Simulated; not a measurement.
# Quasiparticle gap of ZrSe2/ZrSe2 (1T multilayer)

Aim: the quasiparticle gap of ZrSe2/ZrSe2 (1T multilayer), starting from LDA.

Method: LDA, then G0W0 on it, plane waves, PAW.

### Step 1. Set-up

The cell holds 6 atoms: 2 Zr and 4 Se. Its edges and angles: a = 3.790 Å, b = 3.790 Å, c = 46.000 Å, α = 90.0°, β = 90.0°, γ = 120.0°. Regions: layer 1 (ZrSe2), 3 atoms (1 Zr and 2 Se); layer 2 (ZrSe2), 3 atoms (1 Zr and 2 Se). Vacuum lies along c.

The start is a generated structure, not a measured one. The default PAW set here is soft_2. Its files were made with PBE. The Coulomb interaction is cut off across the vacuum.

### Step 2. Relaxation

The structure is relaxed first.

This step: DFT, LDA, plane waves, PAW.

input.yaml

```yaml
crystal:
  lattice:
    - [3.79, 0.0, 0.0]
    - [-1.895, 3.2822362803, 0.0]
    - [0.0, 0.0, 46.0]
  atoms:
    - { symbol: Zr, position: [0.0, 0.0, 0.4319565218] }
    - { symbol: Se, position: [0.3333333333, 0.6666666667, 0.4663043478] }
    - { symbol: Se, position: [0.6666666667, 0.3333333333, 0.3976086956] }
    - { symbol: Zr, position: [0.0, 0.0, 0.5680434782] }
    - { symbol: Se, position: [0.3333333333, 0.6666666667, 0.6023913044] }
    - { symbol: Se, position: [0.6666666667, 0.3333333333, 0.5336956522] }
  periodic: [true, true, false]
kpoints:
  mp_grid: { grid: [6, 6, 1] }
hamiltonian:
  xc: lda
scf:
  occupations: { method: fermi_dirac, width: 0.02 }
relax:
  f_tol: 0.01
  max_steps: 100
  cell: {}
output:
  write_density: true
  write_potential: true
  elf: true
  volumetric_format: npy
```

Command:

```console
> dft run input.yaml --threads 4 --pin off --max-ram 17510MiB --backend cpu --events-out ev --progress --plain --runs-dir out
```

Numbers of over 12 decimals in the logs are rounded to 6 here.

The program printed:

```text
Engine: dft, aarch64-unknown-linux-gnu
Pseudopotentials: kind: paw
Pseudopotential: Zr, paw, valence charge 12, recommended cutoff 420 eV (normal), Zr.paw
Pseudopotential: Se, paw, valence charge 16, recommended cutoff 420 eV (normal), Se.paw
Functional definition: SPW92
  exchange = slater_x
  correlation = pw_c
Crystal: 6 atoms, lattice volume = 572.225 Å³
Basis set: ecut = 420 eV, 11205 PW (Γ)
Bands: 53, of which v1, the nominal top of the filled ones, is band 44 counted from 1 (43 counted from 0)
Symmetry: 12 space group operations
Space group: P-3m1 (ITA 164), of the structure as read, at distance tolerance 8.3e-5 Å
k-points: 7 of 36
Non-local potential: Zr, projectors of the file, l = 0: 3, l = 1: 2, l = 2: 2, l = 3: 2
Non-local potential: Se, projectors of the file, l = 0: 2, l = 1: 2, l = 2: 3, l = 3: 1
PAW form: soft (Blöchl's): semilocal exchange-correlation on the pseudo side does not see the compensation charge
PAW frozen core: Zr, regenerated for the run's functional, and the local potential with it (the file was generated under x = pbe(κ = 0.804, μ = 0.219515), c = pbe(β = 0.066725))
PAW frozen core: Se, regenerated for the run's functional, and the local potential with it (the file was generated under x = pbe(κ = 0.804, μ = 0.219515), c = pbe(β = 0.066725))
PAW one-centre angular grid: Zr, 590 points (default); XC on 64 Gauss nodes
PAW one-centre angular grid: Se, 590 points (default); XC on 64 Gauss nodes
Initial density: superposition of atomic densities (neutral atoms: chi_scale 0, normalization atom), corrected by the library's trained network
Initial wavefunctions: pseudopotential atomic-orbital guess
Functional: x = slater, c = lda
SCF iter   1: F=—  HF=-29695.725600 eV  |F-HF|=—  |Δ(HF+E_count)|=         —  Δρ=2.40e-3  dr2=2.32e-2  ethr=1.77e-3  ⟨swp⟩=12.4  Hψ=1735  notcnv=0
preconditioner: auto → Resta (q_TF=auto, 1.997 Å⁻¹)  ε∞=2.4  [insulator: Δε(μ)=0.329 eV  Ē_g=7.544 eV  σ=0.020 eV  W_gap=1.00  n_scr=82 (ndim 8)  ℏωp=8.8 eV  f_vac=0.720  D(μ)=0.00/eV (n_scr^D=0)  ε∞_Penn≈2.4  vacuum switching on, ρ_ref=4.1e-3 e/Å³]
SCF iter   2: F=—  HF=-29695.718694 eV  |F-HF|=—  |Δ(HF+E_count)|=   6.91e-3  Δρ=1.36e-3  dr2=2.34e-2  ethr=2.64e-5  ⟨swp⟩=3.9  Hψ=994  notcnv=0  defer=21
SCF iter   3: F=—  HF=-29695.717723 eV  |F-HF|=—  |Δ(HF+E_count)|=   9.71e-4  Δρ=8.85e-4  dr2=1.27e-2  ethr=2.64e-5  ⟨swp⟩=2.7  Hψ=517  notcnv=0  defer=21
SCF iter   4: F=—  HF=-29695.716914 eV  |F-HF|=—  |Δ(HF+E_count)|=   8.09e-4  Δρ=2.40e-4  dr2=4.93e-4  ethr=1.45e-5  ⟨swp⟩=2.6  Hψ=506  notcnv=0  defer=21
SCF iter   5: F=—  HF=-29695.716850 eV  |F-HF|=—  |Δ(HF+E_count)|=   6.36e-5  Δρ=8.66e-5  dr2=7.04e-5  ethr=5.60e-7  ⟨swp⟩=3.6  Hψ=701  notcnv=0  defer=21
SCF iter   6: F=—  HF=-29695.716947 eV  |F-HF|=—  |Δ(HF+E_count)|=   9.67e-5  Δρ=2.04e-5  dr2=4.48e-6  ethr=8.00e-8  ⟨swp⟩=3.9  Hψ=731  notcnv=0  defer=21
SCF iter   7: F=—  HF=-29695.716949 eV  |F-HF|=—  |Δ(HF+E_count)|=   2.52e-6  Δρ=6.34e-6  dr2=3.64e-7  ethr=5.10e-9  ⟨swp⟩=3.1  Hψ=537  notcnv=0  defer=21
SCF iter   8: F=-29695.716950 eV  HF=-29695.716950 eV  |F-HF|=7.89e-8  |Δ(HF+E_count)|=   8.36e-7  Δρ=1.67e-6  dr2=3.09e-8  ethr=1.14e-10  ⟨swp⟩=13.9  Hψ=2999  notcnv=0
SCF 1 converged in 8 iterations: F = -29695.716950 eV  dr2 = 3.09e-8
  greatest PAW one-centre occupation: 1.000 electrons in one spin orbital (limit 2), on the Se atom at site 4 (counted from 0), in its partial waves of l = 2
relax step   1: F+E_penalty+E_count = -29695.71695031 eV  Δ(F+E_penalty+E_count) = +0.000e0 eV  max|allowed force component| = 4.967e-1 eV/Å  Δτ_max = 0.0000 Å  P = -5.325 N/m  Ω = 572.225 Å³  fix = [c, alpha, beta]  reactions: c +0.000 N/m  (8 SCF iters, dr2 threshold 1.00e-7 eV, accepted)
[...]
relax step   2: F+E_penalty+E_count = -29695.70077553 eV  Δ(F+E_penalty+E_count) = +1.617e-2 eV  max|allowed force component| = 8.793e-1 eV/Å  Δτ_max = 0.1929 Å  P = +4.456 N/m  Ω = 547.324 Å³  energy of the carried Pulay correction = +1.209e-3 eV  fix = [c, alpha, beta]  (8 SCF iters, dr2 threshold 6.00e-7 eV, rejected (line search))
[...]
relax step   3: F+E_penalty+E_count = -29695.83040597 eV  Δ(F+E_penalty+E_count) = -1.135e-1 eV  max|allowed force component| = 1.276e-1 eV/Å  Δτ_max = 0.0947 Å  P = -0.540 N/m  Ω = 548.769 Å³  energy of the carried Pulay correction = +1.137e-3 eV  fix = [c, alpha, beta]  reactions: c -0.000 N/m  (11 SCF iters, accepted)
[...]
relax step   4: F+E_penalty+E_count = -29695.83705638 eV  Δ(F+E_penalty+E_count) = -6.650e-3 eV  max|allowed force component| = 1.120e-2 eV/Å  Δτ_max = 0.0968 Å  P = -0.015 N/m  Ω = 549.352 Å³  energy of the carried Pulay correction = +1.108e-3 eV  fix = [c, alpha, beta]  reactions: c -0.000 N/m  (8 SCF iters, dr2 threshold 6.00e-7 eV, accepted)
[...]
relax step   5: F+E_penalty+E_count = -29695.83733819 eV  Δ(F+E_penalty+E_count) = -2.818e-4 eV  max|allowed force component| = 2.258e-2 eV/Å  Δτ_max = 0.0253 Å  P = +0.074 N/m  Ω = 549.111 Å³  energy of the carried Pulay correction = +1.120e-3 eV  fix = [c, alpha, beta]  reactions: c +0.000 N/m  (9 SCF iters, dr2 threshold 7.84e-9 eV, accepted)
[...]
relax step   6: F+E_penalty+E_count = -29695.83748032 eV  Δ(F+E_penalty+E_count) = -1.421e-4 eV  max|allowed force component| = 8.750e-4 eV/Å  Δτ_max = 0.0078 Å  P = +0.003 N/m  Ω = 549.060 Å³  energy of the carried Pulay correction = +1.123e-3 eV  fix = [c, alpha, beta]  reactions: c +0.000 N/m  (7 SCF iters, dr2 threshold 3.19e-8 eV, accepted)
[...]
relax step   7: F+E_penalty+E_count = -29695.83642368 eV  Δ(F+E_penalty+E_count) = +1.057e-3 eV  max|allowed force component| = 8.286e-4 eV/Å  Δτ_max = 0.0000 Å  P = -0.000 N/m  Ω = 549.060 Å³  fix = [c, alpha, beta]  reactions: c -0.000 N/m  stress off target by 4.79e-4 N/m on what of the cell is left free  SCF on the basis re-selected at this cell (its energy is not comparable with the rows above)  (7 SCF iters)
basis re-selected at this cell: Δ(F+E_penalty+E_count) = +1.057e-3 eV, ΔP = -0.004 N/m vs the last step (what re-selecting the basis moved, of the pressure what is left beyond the Pulay correction that the steps carried, after the strain that the cell walked since its last selection, with what the two solves' SCF thresholds leave and, on support functions, any second-order correction that the steps lacked; it is no measure of the basis error at this ecutwfc). The dense FFT grid was sized anew with the basis: this SCF ran on 25×25×320 points, the steps before it on 27×27×320, so part of this shift can come from that change (see relax.cell in the input reference). [rest of the remark cut]
WARN: The output density's exchange-correlation potential varies sharply where the density is thin. Do not read a vacuum level from v_tot or v_xc, or from such a field of the output density. On a cell that repeats whose density bears no net charge and no dipole along the vacuum's axis use v_es (v_loc + v_h of the components); under efield.dipole_correction with no amplitude use v_es + v_field, which holds any externa [...]
SCF converged after 7 iterations
Free energy (F): -29695.836424 eV
Harris-Foulkes:  -29695.836424 eV  (|F-HF|=1.53e-10)
Internal energy: -29695.836012 eV  (E = F + TS)
E sigma→0 (E₀):  -29695.836218 eV
Entropy (-TS):   -0.000412 eV (-0.069 meV/atom)
Fermi energy:    -5.557842 eV
--- Per-component energies (eV) ---
  E_band       = -3071.585553
  E_kinetic    = 1148.256738
  E_local      = -463597.907475  (includes V_loc(G=0)·N_el)
  E_nonlocal   = -2193.517342
  E_hartree    = 230829.944574
  E_xc         = -738.817382
  E_vxc        = -779.627405  (∫ρ·V_xc dr)
  E_paw        = -13003.515174  (= ΣΔE_a)
  E_vpaw       = 691.321729  (= ΣTr[D̂ρ^β])
  E_aug_tail   = -0.002376  (compensation charges beyond the density's cutoff)
  E_ewald      = 217850.112173
  E_core_change = 9.610251  (= ΣΔE_core)
  E_smearing   = -0.000412  (= −TS)
  E_closure    = 0.000000  (closes the sum)
  Σ components = -29695.836424   (vs F -29695.836424, Δ=0.00e0)
--- Forces (eV/Å), atoms counted from 1 ---
  atom   1  Zr    -0.00000000     0.00000000     0.00059206
  atom   2  Se     0.00000000     0.00000000     0.00027425
  atom   3  Se     0.00000000    -0.00000000     0.00082862
  atom   4  Zr    -0.00000000    -0.00000000    -0.00059206
  atom   5  Se    -0.00000000     0.00000000    -0.00082862
  atom   6  Se     0.00000000    -0.00000000    -0.00027425
  max |Σ_I F_I| component: 9.40e-18 eV/Å
--- 2D stress c σ (N/m, compression-positive) ---
       -0.000479      -0.000000       0.000000
       -0.000000      -0.000479       0.000000
        0.000000       0.000000      -0.000000
  P = ½ c Tr σ = -0.0005 N/m
--- Band table (eV; the first three rows and the last of 7) ---
  k-point 0: bands = [... 40 lower, -5.7856, -5.7856, -5.6382, -5.6382, -4.6841, -4.6841, -4.6612, -4.6612, ... 5 higher]
  k-point 1: bands = [... 40 lower, -6.7753, -6.5328, -6.3602, -6.1215, -4.7425, -4.7243, -3.8701, -3.8408, ... 5 higher]
  k-point 2: bands = [... 40 lower, -7.3195, -6.9497, -6.7319, -6.6588, -5.2661, -5.1549, -3.2718, -3.1997, ... 5 higher]
  k-point 6: bands = [... 40 lower, -8.0490, -7.8459, -7.8459, -7.5998, -3.8721, -3.8369, -3.4485, -3.4485, ... 5 higher]
  the weakly bound empty levels are not read free of the cell's end (no_gap_told)
--- Relaxed structure (6 steps of the walk, 5 accepted, 1 SCFs on fresh bases) ---
  F+E_penalty+E_count = -29695.83642368 eV   max|allowed force component| = 8.286e-4 eV/Å   (the final SCF, on the basis selected at the relaxed cell)
  cell:  # Å, volume = 549.0596 Å³
    - [3.712492, 0, 0]
    - [-1.856246, 3.215112, 0]
    - [0, 0, 46.0]
  atoms:
    - { symbol: Zr, position: [0, 0, 0.435319] }
    - { symbol: Se, position: [0.333333, 0.666667, 0.469502] }
    - { symbol: Se, position: [0.666667, 0.333333, 0.401303] }
    - { symbol: Zr, position: [0, 0, 0.564681] }
    - { symbol: Se, position: [0.333333, 0.666667, 0.598697] }
    - { symbol: Se, position: [0.666667, 0.333333, 0.530498] }
```

It took 24 s on 4 threads of Arm Neoverse V1, shared host; peak memory 1.1 GiB.

Step by step:

```
step  energy less that of the first step (eV)  largest force component (eV/Å)  volume (Å³)
   1                                   0.0000                          0.4967       572.23
   2                                   0.0162                          0.8793       547.32
   3                                  -0.1135                          0.1276       548.77
   4                                  -0.1201                          0.0112       549.35
   5                                  -0.1204                          0.0226       549.11
   6                                  -0.1205                          0.0009       549.06
  7*                                  -0.1195                          0.0008       549.06
```

Relaxation steps marked * repeat the geometry before them on a plane-wave basis chosen anew for their cell, so energy and pressure can jump there. Relaxation step 2 was tried and not accepted.

The run keeps the 12 symmetry operations that it works with, so distortions that break them were not tested.

```
cell as run  before  after  change
      a (Å)   3.790  3.712  -2.0 %
      b (Å)   3.790  3.712  -2.0 %
```

The atoms that moved most (Å, along periodic axes as changes of fractional coordinates times the final cell, across vacuum about the mean position):

```
atom     dx     dy      dz  length
 Se3  0.000  0.000   0.170   0.170
 Se5  0.000  0.000  -0.170   0.170
 Zr4  0.000  0.000  -0.155   0.155
 Zr1  0.000  0.000   0.155   0.155
 Se2  0.000  0.000   0.147   0.147
 Se6  0.000  0.000  -0.147   0.147
```

The relaxed structure:

```xyz
6
Lattice="3.7125 0.0000 0.0000 -1.8562 3.2151 0.0000 0.0000 0.0000 46.0000" Properties=species:S:1:pos:R:3
Zr    0.0000    0.0000   20.0247
Se    0.0000    2.1434   21.5971
Se    1.8562    1.0717   18.4600
Zr    0.0000    0.0000   25.9753
Se    0.0000    2.1434   27.5400
Se    1.8562    1.0717   24.4029
```

The program's warnings for this run: xc potential rough in thin density.

### Step 3. The LDA band structure

Levels along a band path and on the mesh show where this functional puts the band edges.

The cell differs from the one that the last finished run ended in (c 46.000 → 41.400 Å).

input.yaml

```yaml
crystal:
  lattice:
    - [3.7124920231, 0.0, 0.0]
    - [-1.8562460115, 3.2151124033, 0.0]
    - [0.0, 0.0, 41.4]
  atoms:
    - { symbol: Zr, position: [0.0, 0.0, 0.4281324749] }
    - { symbol: Se, position: [0.3333333333, 0.6666666667, 0.4661134961] }
    - { symbol: Se, position: [0.6666666667, 0.3333333333, 0.3903370596] }
    - { symbol: Zr, position: [0.0, 0.0, 0.5718675251] }
    - { symbol: Se, position: [0.3333333333, 0.6666666667, 0.6096629404] }
    - { symbol: Se, position: [0.6666666667, 0.3333333333, 0.5338865039] }
  periodic: [true, true, false]
kpoints:
  mp_grid: { grid: [6, 6, 1] }
  band_path:
    path:
      - [0, 0, 0]
      - [0.5, 0, 0]
      - [0.3333333333333, 0.3333333333333, 0]
      - [0, 0, 0]
    npoints: 10
hamiltonian:
  xc: lda
scf:
  occupations: { method: fermi_dirac, width: 0.02 }
  n_extra_bands: 6
output:
  eigenvalues: true
  forces: true
  stress: true
  write_density: true
  write_potential: true
  elf: true
  volumetric_format: npy
```

The program printed:

```text
[...]
Crystal: 6 atoms, lattice volume = 494.154 Å³
Basis set: ecut = 420 eV, 9715 PW (Γ)
Bands: 50, of which v1, the nominal top of the filled ones, is band 44 counted from 1 (43 counted from 0)
Symmetry: 12 space group operations
[...]
k-points: 7 of 36
[...]
SCF iter   1: F=—  HF=-29695.854329 eV  |F-HF|=—  |Δ(HF+E_count)|=         —  Δρ=2.60e-3  dr2=3.07e-2  ethr=1.77e-3  ⟨swp⟩=10.6  Hψ=1656  notcnv=0
[...]
SCF iter   8: F=-29695.836434 eV  HF=-29695.836434 eV  |F-HF|=5.65e-9  |Δ(HF+E_count)|=   1.96e-7  Δρ=2.12e-6  dr2=3.32e-8  ethr=1.14e-10  ⟨swp⟩=18.3  Hψ=3510  notcnv=0
SCF 1 converged in 8 iterations: F = -29695.836434 eV  dr2 = 3.32e-8
[...]
NSCF: frozen V_eff on 31 k-points
[...]
SCF converged after 8 iterations
Free energy (F): -29695.836434 eV
[...]
Internal energy: -29695.836022 eV  (E = F + TS)
E sigma→0 (E₀):  -29695.836228 eV
Entropy (-TS):   -0.000412 eV (-0.069 meV/atom)
Fermi energy:    -5.557964 eV
[...]
--- Forces (eV/Å), atoms counted from 1 ---
  atom   1  Zr     0.00000000    -0.00000000     0.00061618
  atom   2  Se     0.00000000    -0.00000000     0.00029878
  atom   3  Se    -0.00000000     0.00000000     0.00075298
  atom   4  Zr    -0.00000000     0.00000000    -0.00061618
  atom   5  Se     0.00000000    -0.00000000    -0.00075298
  atom   6  Se    -0.00000000     0.00000000    -0.00029878
  max |Σ_I F_I| component: 1.86e-17 eV/Å
--- 2D stress c σ (N/m, compression-positive) ---
       -0.000197       0.000000       0.000000
        0.000000      -0.000197       0.000000
        0.000000       0.000000       0.000000
  P = ½ c Tr σ = -0.0002 N/m
--- Band table (eV; the first three rows and the last of 7) ---
  k-point 0: bands = [... 40 lower, -5.7858, -5.7858, -5.6383, -5.6383, -4.6842, -4.6842, -4.6613, -4.6613, ... 2 higher]
  k-point 1: bands = [... 40 lower, -6.7755, -6.5329, -6.3604, -6.1217, -4.7426, -4.7244, -3.8702, -3.8409, ... 2 higher]
  k-point 2: bands = [... 40 lower, -7.3196, -6.9498, -6.7320, -6.6589, -5.2662, -5.1550, -3.2719, -3.1998, ... 2 higher]
  k-point 6: bands = [... 40 lower, -8.0491, -7.8460, -7.8460, -7.6000, -3.8722, -3.8370, -3.4486, -3.4486, ... 2 higher]
```

Wall time 7.8 s (4 threads); peak memory 1 GiB; 30 s of CPU time.

The column dr2 measures how far the density is from self-consistency, as an energy; F and HF (Harris–Foulkes) agree once it is small.

This step gave:

```
filled bands                    : 44
gap                             : 0.1689 eV
valence top at                  : Γ
conduction bottom at            : M
least direct gap                : 0.9541 eV
cell height                     : 41.4 Å
thickness between outer atoms   : 9.080 Å
ionisation potential (top face) : 5.638 eV
electron affinity (top face)    : 5.469 eV
```

Over mesh and path the gap is 0.169 eV, from k = Γ to k = (0.500, 0.000, 0.000). The least direct gap found is 0.954 eV, at k = Γ. The program's warnings for this run: xc potential rough in thin density.

The electronic bands at the labelled points (eV, zero at the top of the highest nominally filled band):

```
  point  band 41  band 42  band 43  band 44  band 45  band 46  band 47  band 48
      Γ    -0.15    -0.15     0.00     0.00     0.95     0.95     0.98     0.98
halfway    -1.20    -1.19    -1.01    -0.70     0.62     0.68     2.13     2.20
      M    -2.06    -1.30    -1.29    -1.03     0.17     0.30     2.61     2.62
halfway    -2.44    -2.11    -1.86    -1.56     0.97     1.20     2.53     2.56
      K    -2.41    -2.21    -2.21    -1.96     1.77     1.80     2.19     2.19
halfway    -1.94    -1.91    -1.05    -0.89     1.17     1.30     1.62     1.83
      Γ    -0.15    -0.15     0.00     0.00     0.95     0.95     0.98     0.98
```

Electrostatic potential energy in the ca plane at fractional y = 0.000, with atoms of Zr within 0.2 Å of it. With pseudopotentials it is smooth inside the atoms' cores, unlike the true potential.

Ten even steps from '0' (-70 eV) to '9' (0 eV), each cell a mean:
```
99999999999999999999985100278999999998720015
99999999999999999999987423589999999999853247
99999999999999999999998777889999999999887778
99999999999999999999999988999999999999998899
99999999999999999999889999998899999988999999
99999999999999999999889999998899999988999999
99999999999999999999998888899999999999988888
99999999999999999999998655789999999999875568
99999999999999999999986200479999999998740026
99999999999999999999985000168999999998610005
```
Columns run along c (16.0 Å, from fractional 0.22 to 0.60 of the cell; values clipped at the 3rd and 97th percentile), rows up along a (3.7 Å). Atoms in or near the plane, at fractional coordinates: Zr at (0.43, 0.00), Zr at (0.57, 0.00).

Valence density in the ca plane at fractional y = 0.000, with atoms of Zr within 0.2 Å of it. It is the smooth field of the valence electrons, not physical close to the nuclei.

Ten steps, logarithmic in the rise over the least value, from '0' (0.0 e/Å³) to '9' (3.9 e/Å³), each cell a mean:
```
00000000000000000011237999853211001123589997
00000000000000000112335788743321111233478875
00000000000000000123444555444332112334445554
00000000000000001234444333444443223444443334
00000000000000001234554333445543223455443334
00000000000000001234554333445443223455443334
00000000000000000133444444444432112344444444
00000000000000000123344677643322112233467764
00000000000000000012236999853221001223589996
00000000000000000011237999963211001123699997
```
Columns run along c (16.0 Å, from fractional 0.22 to 0.60 of the cell), rows up along a (3.7 Å). Atoms in or near the plane, at fractional coordinates: Zr at (0.43, 0.00), Zr at (0.57, 0.00).

(Part 1 of 2 ends here.)

[Paths, hosts, dates, memory and timing lines, banners, echoed tables and standing remarks are left out of the program output.]

[Logs are printed without paths, hosts, clocks, repeated set-up lines and the standing remarks that a program may print on its own settings, such as how far it seeks lower states.]

[Runs of the session that timed out or met a known fault of the program may be left out.]

[Cells called generated may have been cut or substituted from an entry of the Crystallography Open Database or the Materials Project.]

[Hosts, paths, dates, database ids (printed as entryN), source tags and the programs' standing remarks are cut or masked in the printed files.]
